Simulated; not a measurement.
H-SiSi-F chair bilayer (AA) in a perpendicular field. The cell holds 8 atoms: 2 F, 4 Si and 2 H. Its edges and angles: a = 3.833 Å, b = 3.833 Å, c = 27.595 Å, α = 90.0°, β = 90.0°, γ = 120.0°. Regions: layer 1: H-SiSi-F chair, 4 atoms (1 F, 2 Si and 1 H); layer 2: H-SiSi-F chair, 4 atoms (1 F, 2 Si and 1 H). Vacuum lies along c. The calculation used plane-wave DFT, RPBE-D3(BJ), built-in PAW (and 2 further levels or steps), with cutoff 420 eV, 18×18×1 k-mesh, smearing width 0.02585 eV, 2 layers, stack H-SiSi-F chair bilayer (AA) in one of its runs. The gap without field is none and the work function, upper face is 2.93 eV. The step between the vacuum levels is -3.79 eV and the equivalent conductor thickness, atoms held is 8.46 Å. It took 9 runs, 8.4 min in all on 2 threads of Intel Xeon 6975P-C (Granite Rapids), shared host (the runs of this entry). The induced dipole equals that of a perfect conductor 8.46 Å thick, while the outer atoms lie 9.60 Å apart. The two faces differ: the vacuum level above lies 3.79 eV lower than the one below. The program's warnings: xc potential rough in thin density. RPBE with D3(BJ) overbinds, and the relaxed cell is some per cent too small.

```xyz
8
Lattice="3.8331 0.0000 0.0000 -1.9165 3.3195 0.0000 0.0000 0.0000 27.5954" Properties=species:S:1:pos:R:3
F     1.9165    1.1065    9.0000
Si    1.9165    1.1065   10.6277
Si    0.0000    2.2130   11.3535
H     0.0000    2.2130   12.8503
F     1.9165    1.1065   14.7447
Si    1.9165    1.1065   16.3734
Si    0.0000    2.2130   17.0930
H     0.0000    2.2130   18.5954
```

[Logs are printed without paths, hosts, clocks, repeated set-up lines and the standing remarks that a program may print on its own settings, such as how far it seeks lower states.]

[Hosts, paths, dates, database ids (printed as entryN), source tags and the programs' standing remarks are cut or masked in the printed files.]

[Maps of the electrostatic potential energy from the program leave out the sawtooth potential of an applied field or a dipole correction, so their vacuum need not be flat; planar profiles and work functions include it.]
